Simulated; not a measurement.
# What went wrong? random alloy of the monolayer 2H MoS2-MoSe2 line, x = 0.24 (75 atoms)

Program: an electronic-structure code. The cell: 25 Mo, 38 S and 12 Se.

The input, input.yaml:

```yaml
crystal:
  lattice:
    - [16.075, 0.0, 0.0]
    - [-8.0375, 13.92136, 0.0]
    - [0.0, 0.0, 18.5]
  atoms:
    - { symbol: Mo, position: [0.00158, 0.99912, 0.49943], spin: 2.0 }
    - { symbol: S, position: [0.13262, 0.06791, 0.58353] }
    - { symbol: S, position: [0.13496, 0.06557, 0.41433] }
    - { symbol: Mo, position: [0.00074, 0.2021, 0.49777] }
    - { symbol: S, position: [0.13266, 0.26611, 0.58724] }
    - { symbol: S, position: [0.13184, 0.26642, 0.41304] }
    - { symbol: Mo, position: [0.00047, 0.40084, 0.49881] }
    - { symbol: Se, position: [0.13541, 0.46796, 0.58656] }
    - { symbol: S, position: [0.13396, 0.46568, 0.41385] }
    - { symbol: Mo, position: [0.99864, 0.59962, 0.50057] }
    - { symbol: S, position: [0.13219, 0.6661, 0.58527] }
    - { symbol: S, position: [0.1318, 0.6657, 0.41397] }
    - { symbol: Mo, position: [0.99878, 0.80034, 0.50179] }
    - { symbol: Se, position: [0.13412, 0.86639, 0.58505] }
    - { symbol: S, position: [0.13362, 0.8691, 0.41404] }
    - { symbol: Mo, position: [0.19934, 0.00027, 0.50227] }
    - { symbol: S, position: [0.33393, 0.06755, 0.58634] }
    - { symbol: Se, position: [0.33207, 0.06503, 0.41361] }
    [... 51 atom lines left out ...]
    - { symbol: Mo, position: [0.79809, 0.59839, 0.50211] }
    - { symbol: S, position: [0.93196, 0.66474, 0.58722] }
    - { symbol: S, position: [0.93172, 0.66489, 0.41493] }
    - { symbol: Mo, position: [0.80046, 0.79938, 0.50152] }
    - { symbol: Se, position: [0.93466, 0.86899, 0.58656] }
    - { symbol: S, position: [0.93535, 0.86682, 0.41267] }
kpoints:
  mp_grid: { grid: [1, 1, 1] }
hamiltonian:
  xc: pbe
scf:
  occupations: { method: fermi_dirac, width: 0.025 }
  max_iter: 80
output:
  forces: true
```

The run is started by

```
$ dft run input.yaml --threads 4 --pin off --max-ram 15872MiB --backend cpu --events-out ev --progress --plain --runs-dir out
```

What it wrote:

```text
Error: inconsistent input (magnetization.spin_polarized): false but per-atom `spin:`, `per_species`, `initial_magnetization`, `magnetic_field`, or `spin_locking` is set
```

Elapsed: 0.02 s, on 4 threads of Intel Xeon Platinum 8488C (Sapphire Rapids), shared host; peak memory 0.044 GiB.

What is at fault here, and what would mend it?

A moment without spin polarisation: crystal.atoms[0].spin = 2.0 and starting moments = "other".

The fix is to switch spin polarisation on, or take the moment out.

The program refused it before any cycle.

[Logs are printed without paths, hosts, clocks, repeated set-up lines and the standing remarks that a program may print on its own settings, such as how far it seeks lower states.]

[Hosts, paths, dates, database ids (printed as entryN), source tags and the programs' standing remarks are cut or masked in the printed files.]
